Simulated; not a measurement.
Computed results, one entry a study.

```xyz
6
Lattice="5.874 0.000 0.000 0.000 5.874 0.000 0.000 0.000 5.874" Properties=species:S:1:pos:R:3 pbc="T T T" subject="TeAu2 (model cell, started as cuprite): relaxing the cell for a phonon run" method="DFT PBEsol, scalar-relativistic, plane waves, PAW" program="unnamed code" settings_of_one_run="cutoff 420 eV, 4×4×4 k-mesh, fixed occupations" cost="4 runs, 75 s in all on 8 threads of Intel Xeon Platinum 8375C at 2.90GHz (Ice Lake), shared host (the runs of this entry)" notes="The structure was built from a prototype and need not be the compound’s stable phase. Spin-orbit coupling is left out, which can matter for the heavy elements here. The starting cell was built on a prototype and not taken from a measurement, so the phase need not exist." space_group_after_relaxation_within_0p01_a="Pn-3m" lattice_constant_a="5.874 Å" lattice_constant_b="5.874 Å" lattice_constant_c="5.874 Å" volume_per_atom="33.8 Å³" gap_on_the_k_mesh="2.09 eV"
Te    0.000    0.000    0.000
Te    2.937    2.937    2.937
Au    1.469    1.469    1.469
Au    4.406    4.406    1.469
Au    4.406    1.469    4.406
Au    1.469    4.406    4.406
```

[Logs are printed without paths, hosts, clocks, repeated set-up lines and the standing remarks that a program may print on its own settings, such as how far it seeks lower states.]

[Hosts, paths, dates, database ids (printed as entryN), source tags and the programs' standing remarks are cut or masked in the printed files.]
